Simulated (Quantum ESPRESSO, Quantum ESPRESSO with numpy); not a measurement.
Computed results, one entry a study.

**KScSe2 (invented, CuAu-ordered zincblende type): band edges, effective masses and transport**

The structure is tetragonal, space group P-4m2 (No. 115). Conventional cell: a = 4.313 Å, b = 4.313 Å, c = 7.647 Å, α = 90.00°, β = 90.00°, γ = 90.00°. K has 4 Se at 3.21 Å nearest. Sc has 4 Se at 2.59 Å nearest. Se has 2 Sc at 2.59 Å and 2 K at 3.21 Å nearest. Farther neighbours and most contacts between anions are not listed.

```yaml
method: DFT PBE, scalar-relativistic, plane waves, SG15 norm-conserving pseudopotentials
program: Quantum ESPRESSO 7.5 and Quantum ESPRESSO with numpy post-processing
settings_of_one_run: cutoff 60 Ry, 6×6×4 k-mesh, fixed occupations, SCF threshold 1.00e-11 Ry
cost: 6 runs, 19 min in all on 4 MPI ranks of Arm Neoverse V2, shared host (the runs of this entry)
notes: The structure was built from a prototype and need not be the compound’s stable phase. Semilocal functionals usually give gaps that are too small, and light masses that are too light along with them. Spin–orbit coupling is left out, which can shift and split bands of the heavier elements. The structure was built on a prototype and is not known to exist; its stability against other structures was not tested.
gap: 2.277 eV, indirect
valence_band_maximum: Γ
conduction_band_minimum: A
hole_masses_along_100_from_the_top_branch_down_m: 15.7, 0.489
hole_masses_along_001_from_the_top_branch_down_m: 18.4, 18.4
seebeck_coefficient_at_300_k_n_type_1e19_cm_minus3_x_y_z: -524, -524, -555 µV/K
seebeck_coefficient_at_300_k_p_type_1e19_cm_minus3_x_y_z: 587, 587, 569 µV/K
```

KScSe2 (invented, CuAu-ordered zincblende type) has an indirect gap of 2.28 eV at this level, from Γ to A. The conduction edge is degenerate, so no single electron mass is given. The valence top is 2-fold degenerate, so holes have several branches whose masses depend on direction.

[Launcher and loader lines and one remark on files are left out of these logs.]

[Logs are printed without paths, hosts, clocks, repeated set-up lines and the standing remarks that a program may print on its own settings, such as how far it seeks lower states.]

[Hosts, paths, dates, database ids (printed as entryN), source tags and the programs' standing remarks are cut or masked in the printed files.]
